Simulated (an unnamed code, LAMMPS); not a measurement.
# Glassy 63SiO2-22Al2O3-15ZnO (mol %) (89 atoms): from LDA to hybrid functionals, part 2 of 3

Aim: see how levels and forces of glassy 63SiO2-22Al2O3-15ZnO (mol %) (89 atoms) change from semilocal to hybrid functionals, and at what cost.

unnamed code; Kohn-Sham DFT, PBE, PAW (set soft_2), plane waves.

The cell: 17 Si, 12 Al, 4 Zn and 56 O. The quench rate of 20 K/ps is orders of magnitude faster than experiment. The network of bonds at the start is that of the classical potential that made the cell. The Brillouin zone is sampled at Γ only, in a cell whose shortest periodic width is 10 Å.

So far. Step 3 (Plane-wave single point): The r.m.s. force component of 0.77 eV/Å and the pressure of 7.7 GPa set the scale for the differences below.

## Step 4: Functional HSE06

HSE06 mixes in a quarter of exact exchange at short range, which counters self-interaction, at a higher cost.

This step: Kohn-Sham DFT, HSE06, PAW (set soft_2), plane waves (unnamed code).

The input, input.yaml:

```yaml
crystal:
  lattice:
    - [10.35762, 0.0, 0.0]
    - [0.0, 10.35762, 0.0]
    - [0.0, 0.0, 10.35762]
  atoms:
    [... the 89 atom lines of step 3 ...]
kpoints:
  mp_grid: { grid: [1, 1, 1] }
hamiltonian:
  xc: hse06
scf:
  occupations: { method: fermi_dirac, width: 0.025 }
output:
  forces: true
  stress: true
  populations: true
  dos:
    method: { smearing: { sigma: 0.08 } }
    de: 0.1
    projected: { site_lists: { Al: [Al], O: [O], Si: [Si], Zn: [Zn] } }
  eigenvalues: true
```

Launch:

```console
$ dft run input.yaml --threads 4 --pin off --max-ram 8192MiB --backend cpu --events-out ev --progress --plain --runs-dir out
```

The log of the run:

```text
Warning: output.stress: scf.convergence.dr2_threshold = 1e-7 eV (the SCF's general default) is looser than the 1.6e-9 eV advised for a printed stress (1e-10 eV for each atom of the cell: 89, of which 16 are counted). What an SCF threshold leaves in a stress goes as its square root, and in the free energy as the threshold itself, and one threshold admits the most on a small cell: [...]
Warning: output.stress: scf.exx.energy_threshold = 1e-6 eV is looser than the 1.6e-7 eV advised for a stress under a hybrid functional (1e-8 eV for each atom of the cell: 89, of which 16 are counted). Every SCF of the exchange loop can meet its threshold on dr2 while the loop round them stops early: [...]
exact exchange: scf.exx.singularity resolves to wigner_seitz, which cuts the screened interaction at the faces of the exchange supercell's Wigner-Seitz cell, so that each pair interacts once, at the shortest of its separations (the periodic images that this leaves out come, [...]
[...]
Crystal: 89 atoms, lattice volume = 1111.168 Å³
Basis set: ecut = 420 eV, 21823 PW (Γ), exchange–correlation on 144×144×144 points (8 copies of the dense FFT grid, shifted against one another)
Bands: 333, of which v1, the nominal top of the filled ones, is band 244 counted from 1 (243 counted from 0)
Symmetry: 1 space group operations
[...]
k-points: 1
[...]
SCF iter   1: F=—  HF=-62399.186355 eV  |F-HF|=—  |Δ(HF+E_count)|=         —  Δρ=2.66e-3  dr2=9.64e-2  ethr=1.77e-3  ⟨swp⟩=14.0  Hψ=1997  notcnv=0
[...]
iter 5 solved again at ethr=1.03e-8 eV; its pass at ethr=1.68e-7 eV (dr2=5.02e-5 eV) is discarded
SCF iter   5: F=-62399.198244 eV  HF=-62399.198214 eV  |F-HF|=2.99e-5  |Δ(HF+E_count)|=   1.94e-4  Δρ=9.26e-5  dr2=5.10e-5  ethr=1.03e-8  ⟨swp⟩=5.0  Hψ=1314  notcnv=0
SCF 1 stopped early in 5 iterations: F = -62399.198244 eV  dr2 = 5.10e-5
[...]
Exchange kernel: α = 0.2500, screened, ω = 0.2079 Å⁻¹, Wigner–Seitz truncation, v(0) = 922.3729 eV·Å³, q-mesh 1×1×1, nearest image of the exchange supercell L = 10.36 Å, pair-density grid 50×50×50, without the augmentation charges, whose exchange is taken in its separable form (sized by the pseudopotential files, [...]
Frozen-core exchange: fock
SCF iter   1: F=—  HF=-62408.803995 eV  |F-HF|=—  |Δ(HF+E_count)|=         —  Δρ=9.93e-3  dr2=7.11e-1  ethr=1.04e-7  ⟨swp⟩=20.0  Hψ=2289  notcnv=3
[...]
SCF iter   6: F=—  HF=-62408.726848 eV  |F-HF|=—  |Δ(HF+E_count)|=   3.60e-4  Δρ=1.30e-4  dr2=2.13e-4  ethr=1.04e-7  ⟨swp⟩=4.0  Hψ=872  notcnv=0
SCF iter   7: F=-62408.726799 eV  HF=-62408.726799 eV  |F-HF|=9.03e-8  |Δ(HF+E_count)|=   4.84e-5  Δρ=2.94e-5  dr2=7.73e-6  ethr=3.21e-8  ⟨swp⟩=4.0  Hψ=703  notcnv=0
SCF 2 stopped early in 7 iterations: F = -62408.726799 eV  dr2 = 7.73e-6
  Residual-converged pass: ⟨swp⟩=4.0  Hψ=979  notcnv=0  max |occ|·‖R‖ = 4.2e-6 eV (tolerance 6.7e-6 eV)  dr2=7.69e-6  dr2_onsite=1.59e-6  max |Δocc| = 0.0e0
[...]
hybrid outer 1: dexx = +1.975e-1 eV, tail = 2.79e-4 eV
[...]
Frozen-core exchange: fock
SCF iter   1: F=—  HF=-62408.722995 eV  |F-HF|=—  |Δ(HF+E_count)|=         —  Δρ=4.35e-5  dr2=1.18e-5  ethr=2.86e-7  ⟨swp⟩=20.0  Hψ=983  notcnv=1
[...]
SCF iter   5: F=—  HF=-62408.722999 eV  |F-HF|=—  |Δ(HF+E_count)|=   1.04e-7  Δρ=1.78e-6  dr2=2.62e-8  ethr=5.35e-12  ⟨swp⟩=12.0  Hψ=1046  notcnv=0  defer=8
SCF iter   6: F=-62408.722999 eV  HF=-62408.722999 eV  |F-HF|=3.27e-9  |Δ(HF+E_count)|=   5.98e-9  Δρ=6.35e-7  dr2=3.77e-9  ethr=5.16e-12  ⟨swp⟩=6.0  Hψ=762  notcnv=0  defer=5
SCF 3 converged in 6 iterations: F = -62408.722999 eV  dr2 = 3.77e-9
[...]
hybrid outer 2: dexx = +4.193e-6 eV, tail = 5.34e-8 eV, Δε = 1.56e-3 eV (about 2.46e-5 eV left of the loop's levels), ΔF = 6.40e-3 eV/Å (tail 5.10e-4)
hybrid SCF converged: 2 outer / 13 inner (+5 warm-up), last move |dexx| = 4.19e-6 eV, tail = 5.34e-8 eV
Stability not checked: this state was not tested for a lower state beside it, because the functional holds exact exchange (a hybrid, or Hartree-Fock), whose exchange loop this test does not read (fock_operator; see scf.lower_state_search)
Free energy (F): -62408.722999 eV
Frozen-core exchange: fock
[...]
Internal energy: -62408.722999 eV  (E = F + TS)
E sigma→0 (E₀):  -62408.722999 eV
Fermi energy:    5.186514 eV
[...]
Σ components = -62408.722999   (vs F -62408.722999, Δ=0.00e0)
--- Forces (eV/Å), atoms counted from 1 ---
  atom   1  Si     0.92977141    -0.80822643     1.49749323
  atom   2  Si     0.09736228    -0.76413049     0.96305668
  atom   3  Si     0.23003515     1.02699520     1.00614654
  atom   4  Si     0.07181055    -0.06298777    -1.21818575
[...]
atom  89  O     -0.63071778     0.74678016    -0.77282249
  max |Σ_I F_I| component: 1.71e-4 eV/Å
--- Stress (GPa, compression-positive) ---
        3.612572      -0.654906       0.415095
       -0.654900       2.892747      -0.384311
        0.415096      -0.384319       1.519738
  P = ⅓ Tr σ = 2.6750 GPa (26.750 kbar)
--- Band table (eV) ---
[...]
--- Löwdin populations: 89 sites ---
  site symbol       q [e]
     0     Si      2.1538
     1     Si      2.2066
     2     Si      2.1957
[...]
88      O      6.7960
  spilling = 0.011287 (of n_electrons = 488.000000)
```

It took 3.9 min on 4 threads of Arm Neoverse V1, shared host; peak memory 3.2 GiB.

The program notes that the exchange threshold is loose for the stress and the SCF threshold is loose for the stress.

Forces differ from the reference by 140 meV/Å r.m.s., 18 % of their size; the pressure by -5.0 GPa and the gap by +1.8 eV. It took 3.9 min and 18 cycles; the reference's time can't be set against it, since the two runs asked for unlike analyses.

Numbers from this run:

* free energy: -62408.7230 eV
* free energy per atom: -701.2216 eV/atom
* SCF cycles: 18
* pressure: 2.675 GPa
* r.m.s. force component: 0.729 eV/Å
* longest force: 3.398 eV/Å
* Fermi energy: 5.187 eV
* gap (highest filled to lowest empty level): 4.354 eV
* spilling of the projection: 0.01129

Length of the force by element and coordination:

| element | coordination | atoms | mean length of the force (eV/Å) | spread | least | most |
| --- | --- | --- | --- | --- | --- | --- |
| Al | all | 12 | 1.08 | 0.294 | 0.537 | 1.50 |
| O | all | 56 | 0.891 | 0.435 | 0.104 | 2.61 |
| O | 2 | 38 | 0.918 | 0.427 | 0.268 | 2.61 |
| O | 3 | 18 | 0.836 | 0.447 | 0.104 | 1.92 |
| Si | all | 17 | 1.88 | 0.684 | 0.888 | 3.40 |
| Zn | all | 4 | 0.802 | 0.446 | 0.331 | 1.54 |
| Zn | 3 | 2 | 1.11 | 0.422 | 0.691 | 1.54 |
| Zn | 4 | 2 | 0.490 | 0.159 | 0.331 | 0.650 |

Löwdin charges by element and coordination (they lack the spilled electrons, 0.062 e an atom on average):

| element | coordination | atoms | mean charge (e) | spread | least | most |
| --- | --- | --- | --- | --- | --- | --- |
| Al | all | 12 | 1.41 | 0.0312 | 1.34 | 1.46 |
| O | all | 56 | -0.874 | 0.0612 | -1.10 | -0.792 |
| O | 2 | 38 | -0.853 | 0.0477 | -0.977 | -0.792 |
| O | 3 | 18 | -0.917 | 0.0633 | -1.10 | -0.826 |
| Si | all | 17 | 1.83 | 0.0279 | 1.78 | 1.87 |
| Zn | all | 4 | 1.57 | 0.009 | 1.57 | 1.59 |
| Zn | 3 | 2 | 1.57 | 0.0052 | 1.57 | 1.58 |
| Zn | 4 | 2 | 1.58 | 0.011 | 1.57 | 1.59 |

Density of states as counts of states in windows of 1 eV (from the Fermi level), total and the larger projections:

| from (eV) | to (eV) | total | O p | Zn d |
| --- | --- | --- | --- | --- |
| -14 | -13 | 2.1 | 1.4 | 0.0 |
| -13 | -12 | 5.9 | 4.0 | 0.0 |
| -12 | -11 | 10.4 | 7.2 | 0.3 |
| -11 | -10 | 21.7 | 10.5 | 7.7 |
| -10 | -9 | 40.4 | 19.5 | 15.4 |
| -9 | -8 | 38.1 | 22.4 | 9.7 |
| -8 | -7 | 37.4 | 28.3 | 2.8 |
| -7 | -6 | 48.9 | 41.2 | 1.7 |
| -6 | -5 | 51.1 | 46.1 | 0.8 |
| -5 | -4 | 58.3 | 54.4 | 0.7 |
| -4 | -3 | 40.1 | 37.9 | 0.6 |
| -3 | -2 | 21.4 | 20.5 | 0.0 |
| -2 | 2 | 0.0 | 0.0 | 0.0 |
| 2 | 3 | 4.0 | 0.4 | 0.0 |
| 3 | 4 | 0.1 | 0.0 | 0.0 |
| 4 | 5 | 6.0 | 0.5 | 0.0 |

The curve was stored every 0.100 eV, coarse against its broadening of 0.08 eV, so these counts are rough.

Between -25 and -14 eV lie 112 more states.

The levels nearest the highest filled one (over half full), pooled over k-points and spins:

| level less the highest filled one (eV) | occupation |
| --- | --- |
| -0.404 | 2 |
| -0.392 | 2 |
| -0.359 | 2 |
| -0.287 | 2 |
| -0.122 | 2 |
| 0 | 2 |
| 4.35 | 0 |
| 5.03 | 0 |
| 6.29 | 0 |
| 6.95 | 0 |
| 7.09 | 0 |
| 7.28 | 0 |

## Step 5: Functional r2SCAN (500 eV)

The meta-GGA r2SCAN uses the kinetic energy density as well as the density and its gradient. Besides, the cutoff goes from 420 to 500 eV.

This step: Kohn-Sham DFT, r2SCAN, PAW (set soft_2), plane waves (unnamed code).

Changes to input.yaml since step 4:

```diff
@@ -10,3 +10,3 @@
 hamiltonian:
-  xc: hse06
+  xc: r2scan
 scf:
```

The log of the run:

```text
[...]
Crystal: 89 atoms, lattice volume = 1111.168 Å³
Basis set: ecut = 500 eV, 28257 PW (Γ), exchange–correlation on 320×320×320 points (64 copies of the dense FFT grid, shifted against one another)
Bands: 333, of which v1, the nominal top of the filled ones, is band 244 counted from 1 (243 counted from 0)
Symmetry: 1 space group operations
[...]
k-points: 1
[...]
SCF iter   1: F=—  HF=-62593.829172 eV  |F-HF|=—  |Δ(HF+E_count)|=         —  Δρ=9.79e-3  dr2=9.00e-1  dr2_τ=6.89e0  ethr=1.77e-3  ⟨swp⟩=6.0  Hψ=1483  notcnv=0  defer=47
[...]
SCF iter  10: F=—  HF=-62596.255538 eV  |F-HF|=—  |Δ(HF+E_count)|=   7.73e-7  Δρ=2.39e-6  dr2=1.00e-7  dr2_τ=3.57e-9  ethr=1.70e-10  ⟨swp⟩=2.0  Hψ=438  notcnv=0  defer=83
SCF iter  11: F=-62596.255538 eV  HF=-62596.255538 eV  |F-HF|=4.99e-8  |Δ(HF+E_count)|=   2.74e-7  Δρ=1.64e-6  dr2=3.09e-8  dr2_τ=2.52e-9  ethr=2.05e-11  ⟨swp⟩=14.0  Hψ=1998  notcnv=0
SCF 1 converged in 11 iterations: F = -62596.255538 eV  dr2 = 3.09e-8
[...]
SCF converged after 11 iterations
Free energy (F): -62596.255538 eV
[...]
Internal energy: -62596.255538 eV  (E = F + TS)
E sigma→0 (E₀):  -62596.255538 eV
Fermi energy:    5.405151 eV
[...]
Σ components = -62596.255538   (vs F -62596.255538, Δ=0.00e0)
--- Forces (eV/Å), atoms counted from 1 ---
  atom   1  Si     0.90331670    -0.78903400     1.42214654
  atom   2  Si     0.05871703    -0.74788860     0.92252893
  atom   3  Si     0.22774153     1.07136012     0.97669595
  atom   4  Si    -0.00550986    -0.05724943    -1.21524362
[...]
atom  89  O     -0.67677155     0.78023090    -0.76605218
  max |Σ_I F_I| component: 7.49e-5 eV/Å
--- Stress (GPa, compression-positive) ---
        3.529550      -0.608850       0.405121
       -0.608846       2.773770      -0.380687
        0.405112      -0.380674       1.449093
  P = ⅓ Tr σ = 2.5841 GPa (25.841 kbar)
--- Band table (eV) ---
[...]
--- Löwdin populations: 89 sites ---
  site symbol       q [e]
     0     Si      2.1483
     1     Si      2.2008
     2     Si      2.1905
[...]
88      O      6.7988
  spilling = 0.011149 (of n_electrons = 488.000000)
```

Elapsed: 51 s, on 4 threads; peak memory 3 GiB; 3.2 min of CPU time.

Forces differ from the reference by 107 meV/Å r.m.s., 14 % of their size; the pressure by -5.1 GPa and the gap by +0.54 eV. It took 51 s and 11 cycles; the reference's time can't be set against it, since the two runs asked for unlike analyses.

## Step 6: Functional LDA

LDA has no gradient correction and tends to overbind.

This step: Kohn-Sham DFT, LDA, PAW (set soft_2), plane waves (unnamed code).

Changes to input.yaml since step 5:

```diff
@@ -10,3 +10,3 @@
 hamiltonian:
-  xc: r2scan
+  xc: lda
 scf:
```

The log of the run:

```text
[...]
Crystal: 89 atoms, lattice volume = 1111.168 Å³
Basis set: ecut = 420 eV, 21823 PW (Γ)
Bands: 333, of which v1, the nominal top of the filled ones, is band 244 counted from 1 (243 counted from 0)
Symmetry: 1 space group operations
[...]
k-points: 1
[...]
SCF iter   1: F=—  HF=-60675.880560 eV  |F-HF|=—  |Δ(HF+E_count)|=         —  Δρ=1.40e-2  dr2=2.00e0  ethr=1.77e-3  ⟨swp⟩=6.0  Hψ=1487  notcnv=0  defer=41
[...]
SCF iter  10: F=—  HF=-60675.279008 eV  |F-HF|=—  |Δ(HF+E_count)|=   6.66e-7  Δρ=2.77e-6  dr2=1.64e-7  ethr=2.31e-10  ⟨swp⟩=2.0  Hψ=443  notcnv=0  defer=83
SCF iter  11: F=-60675.279008 eV  HF=-60675.279008 eV  |F-HF|=2.38e-8  |Δ(HF+E_count)|=   2.35e-7  Δρ=2.82e-6  dr2=7.97e-8  ethr=2.05e-11  ⟨swp⟩=15.0  Hψ=1863  notcnv=0
SCF 1 converged in 11 iterations: F = -60675.279008 eV  dr2 = 7.97e-8
[...]
SCF converged after 11 iterations
Free energy (F): -60675.279008 eV
[...]
Internal energy: -60675.279008 eV  (E = F + TS)
E sigma→0 (E₀):  -60675.279008 eV
Fermi energy:    5.065481 eV
[...]
Σ components = -60675.279008   (vs F -60675.279008, Δ=0.00e0)
--- Forces (eV/Å), atoms counted from 1 ---
  atom   1  Si     0.85512136    -0.76961891     1.33442000
  atom   2  Si     0.02064297    -0.71478993     0.88013312
  atom   3  Si     0.20377793     1.08257497     0.88048505
  atom   4  Si     0.02122989    -0.01085208    -1.21310511
[...]
atom  89  O     -0.57361381     0.69061548    -0.68844240
  max |Σ_I F_I| component: 7.38e-5 eV/Å
--- Stress (GPa, compression-positive) ---
        0.443331      -0.550426       0.432200
       -0.550426      -0.065943      -0.292654
        0.432200      -0.292654      -1.316421
  P = ⅓ Tr σ = -0.3130 GPa (-3.130 kbar)
--- Band table (eV) ---
[...]
--- Löwdin populations: 89 sites ---
  site symbol       q [e]
     0     Si      2.2583
     1     Si      2.3111
     2     Si      2.3012
[...]
88      O      6.7389
  spilling = 0.011410 (of n_electrons = 488.000000)
```

The job ended after 18 s (4 threads; peak memory 1.3 GiB; 66 s of CPU time).

Forces differ from the reference by 143 meV/Å r.m.s., 19 % of their size; the pressure by -8.0 GPa and the gap by -0.12 eV.

## Step 7: Functional PBE0

PBE0 mixes in a quarter of exact exchange at all ranges.

This step: Kohn-Sham DFT, PBE0, PAW (set soft_2), plane waves (unnamed code).

Changes to input.yaml since step 6:

```diff
@@ -10,3 +10,3 @@
 hamiltonian:
-  xc: lda
+  xc: pbe0
 scf:
```

The log of the run:

```text
[...]
Crystal: 89 atoms, lattice volume = 1111.168 Å³
Basis set: ecut = 420 eV, 21823 PW (Γ), exchange–correlation on 144×144×144 points (8 copies of the dense FFT grid, shifted against one another)
Bands: 333, of which v1, the nominal top of the filled ones, is band 244 counted from 1 (243 counted from 0)
Symmetry: 1 space group operations
[...]
k-points: 1
[...]
SCF iter   1: F=—  HF=-62399.224880 eV  |F-HF|=—  |Δ(HF+E_count)|=         —  Δρ=2.64e-3  dr2=9.60e-2  ethr=1.77e-3  ⟨swp⟩=14.0  Hψ=1997  notcnv=0
[...]
SCF iter   5: F=-62399.237037 eV  HF=-62399.237008 eV  |F-HF|=2.93e-5  |Δ(HF+E_count)|=   1.96e-4  Δρ=9.30e-5  dr2=5.17e-5  ethr=1.04e-8  ⟨swp⟩=4.0  Hψ=1319  notcnv=0
SCF 1 stopped early in 5 iterations: F = -62399.237037 eV  dr2 = 5.17e-5
[...]
Frozen-core exchange: fock
SCF iter   1: F=—  HF=-62418.953678 eV  |F-HF|=—  |Δ(HF+E_count)|=         —  Δρ=9.27e-3  dr2=6.31e-1  ethr=1.06e-7  ⟨swp⟩=20.0  Hψ=2285  notcnv=0
[...]
SCF iter   6: F=—  HF=-62418.958703 eV  |F-HF|=—  |Δ(HF+E_count)|=   4.84e-4  Δρ=1.30e-4  dr2=1.66e-4  ethr=1.06e-7  ⟨swp⟩=4.0  Hψ=937  notcnv=0
SCF iter   7: F=-62418.958651 eV  HF=-62418.958651 eV  |F-HF|=1.14e-7  |Δ(HF+E_count)|=   5.23e-5  Δρ=3.13e-5  dr2=1.60e-5  ethr=3.18e-8  ⟨swp⟩=4.0  Hψ=722  notcnv=0
SCF 2 stopped early in 7 iterations: F = -62418.958651 eV  dr2 = 1.60e-5
[...]
hybrid outer 1: dexx = +2.549e-1 eV, tail = 3.22e-4 eV
Frozen-core exchange: fock
SCF iter   1: F=—  HF=-62418.955274 eV  |F-HF|=—  |Δ(HF+E_count)|=         —  Δρ=4.67e-5  dr2=1.90e-5  ethr=3.30e-7  ⟨swp⟩=18.0  Hψ=981  notcnv=0
[...]
SCF iter   5: F=—  HF=-62418.955278 eV  |F-HF|=—  |Δ(HF+E_count)|=   1.37e-7  Δρ=2.23e-6  dr2=4.24e-8  ethr=6.30e-12  ⟨swp⟩=9.0  Hψ=1070  notcnv=0  defer=9
SCF iter   6: F=-62418.955278 eV  HF=-62418.955278 eV  |F-HF|=2.54e-9  |Δ(HF+E_count)|=   1.12e-8  Δρ=5.77e-7  dr2=3.09e-9  ethr=6.30e-12  ⟨swp⟩=6.0  Hψ=785  notcnv=0  defer=5
SCF 3 converged in 6 iterations: F = -62418.955278 eV  dr2 = 3.09e-9
[...]
Free energy (F): -62418.955278 eV
Frozen-core exchange: fock
[...]
Internal energy: -62418.955278 eV  (E = F + TS)
E sigma→0 (E₀):  -62418.955278 eV
Fermi energy:    5.161520 eV
[...]
Σ components = -62418.955278   (vs F -62418.955278, Δ=0.00e0)
--- Forces (eV/Å), atoms counted from 1 ---
  atom   1  Si     0.92393575    -0.80436498     1.49551941
  atom   2  Si     0.10206351    -0.76358430     0.95971707
  atom   3  Si     0.23775273     1.01903452     1.00026086
  atom   4  Si     0.06668663    -0.06123048    -1.22061107
[...]
atom  89  O     -0.62698701     0.74412731    -0.77171179
  max |Σ_I F_I| component: 2.42e-4 eV/Å
--- Stress (GPa, compression-positive) ---
        3.488366      -0.659551       0.418418
       -0.659542       2.771322      -0.383773
        0.418419      -0.383786       1.400792
  P = ⅓ Tr σ = 2.5535 GPa (25.535 kbar)
--- Band table (eV) ---
[...]
--- Löwdin populations: 89 sites ---
  site symbol       q [e]
     0     Si      2.1540
     1     Si      2.2067
     2     Si      2.1957
[...]
88      O      6.7959
  spilling = 0.011280 (of n_electrons = 488.000000)
```

Elapsed: 4.1 min, on 4 threads; peak memory 3.2 GiB.

Forces differ from the reference by 141 meV/Å r.m.s., 18 % of their size; the pressure by -5.2 GPa and the gap by +2.5 eV. It took 4.1 min and 18 cycles; the reference's time can't be set against it, since the two runs asked for unlike analyses.

## Step 8: Functional PBEsol

PBEsol restores the gradient expansion of exchange for slowly varying densities and usually gives shorter bonds in solids than PBE.

This step: Kohn-Sham DFT, PBEsol, PAW (set soft_2), plane waves (unnamed code).

Changes to input.yaml since step 7:

```diff
@@ -10,3 +10,3 @@
 hamiltonian:
-  xc: pbe0
+  xc: pbesol
 scf:
```

The log of the run:

```text
[...]
Crystal: 89 atoms, lattice volume = 1111.168 Å³
Basis set: ecut = 420 eV, 21823 PW (Γ), exchange–correlation on 144×144×144 points (8 copies of the dense FFT grid, shifted against one another)
Bands: 333, of which v1, the nominal top of the filled ones, is band 244 counted from 1 (243 counted from 0)
Symmetry: 1 space group operations
[...]
k-points: 1
[...]
SCF iter   1: F=—  HF=-61480.262541 eV  |F-HF|=—  |Δ(HF+E_count)|=         —  Δρ=1.21e-2  dr2=1.30e0  ethr=1.77e-3  ⟨swp⟩=6.0  Hψ=1487  notcnv=0  defer=41
[...]
SCF iter   9: F=—  HF=-61479.887075 eV  |F-HF|=—  |Δ(HF+E_count)|=   6.14e-7  Δρ=5.54e-6  dr2=3.45e-7  ethr=3.38e-10  ⟨swp⟩=2.0  Hψ=445  notcnv=0  defer=83
SCF iter  10: F=-61479.887075 eV  HF=-61479.887075 eV  |F-HF|=1.71e-8  |Δ(HF+E_count)|=   8.28e-8  Δρ=1.92e-6  dr2=5.42e-8  ethr=2.05e-11  ⟨swp⟩=15.0  Hψ=1872  notcnv=0
SCF 1 converged in 10 iterations: F = -61479.887075 eV  dr2 = 5.42e-8
[...]
SCF converged after 10 iterations
Free energy (F): -61479.887075 eV
[...]
Internal energy: -61479.887075 eV  (E = F + TS)
E sigma→0 (E₀):  -61479.887075 eV
Fermi energy:    5.375995 eV
[...]
Σ components = -61479.887075   (vs F -61479.887075, Δ=0.00e0)
--- Forces (eV/Å), atoms counted from 1 ---
  atom   1  Si     0.89525967    -0.79043778     1.32427881
  atom   2  Si    -0.02876096    -0.66327894     0.89994077
  atom   3  Si     0.17452603     1.12695421     0.87108391
  atom   4  Si     0.07461244    -0.01748943    -1.20042011
[...]
atom  89  O     -0.73173901     0.82316022    -0.77041605
  max |Σ_I F_I| component: 8.86e-5 eV/Å
--- Stress (GPa, compression-positive) ---
        5.113343      -0.462068       0.300203
       -0.462063       4.660701      -0.200045
        0.300203      -0.200052       3.332046
  P = ⅓ Tr σ = 4.3687 GPa (43.687 kbar)
--- Band table (eV) ---
[...]
--- Löwdin populations: 89 sites ---
  site symbol       q [e]
     0     Si      2.2405
     1     Si      2.2945
     2     Si      2.2860
[...]
88      O      6.7501
  spilling = 0.011351 (of n_electrons = 488.000000)
```

Run time: 17 s. Hardware: 4 threads; peak memory 1.4 GiB.

Forces differ from the reference by 52 meV/Å r.m.s., 6.8 % of their size; the pressure by -3.3 GPa and the gap by -0.032 eV.

(Continued in part 3 of 3.)

[Logs are printed without paths, hosts, clocks, repeated set-up lines and the standing remarks that a program may print on its own settings, such as how far it seeks lower states.]

[Hosts, paths, dates, database ids (printed as entryN), source tags and the programs' standing remarks are cut or masked in the printed files.]
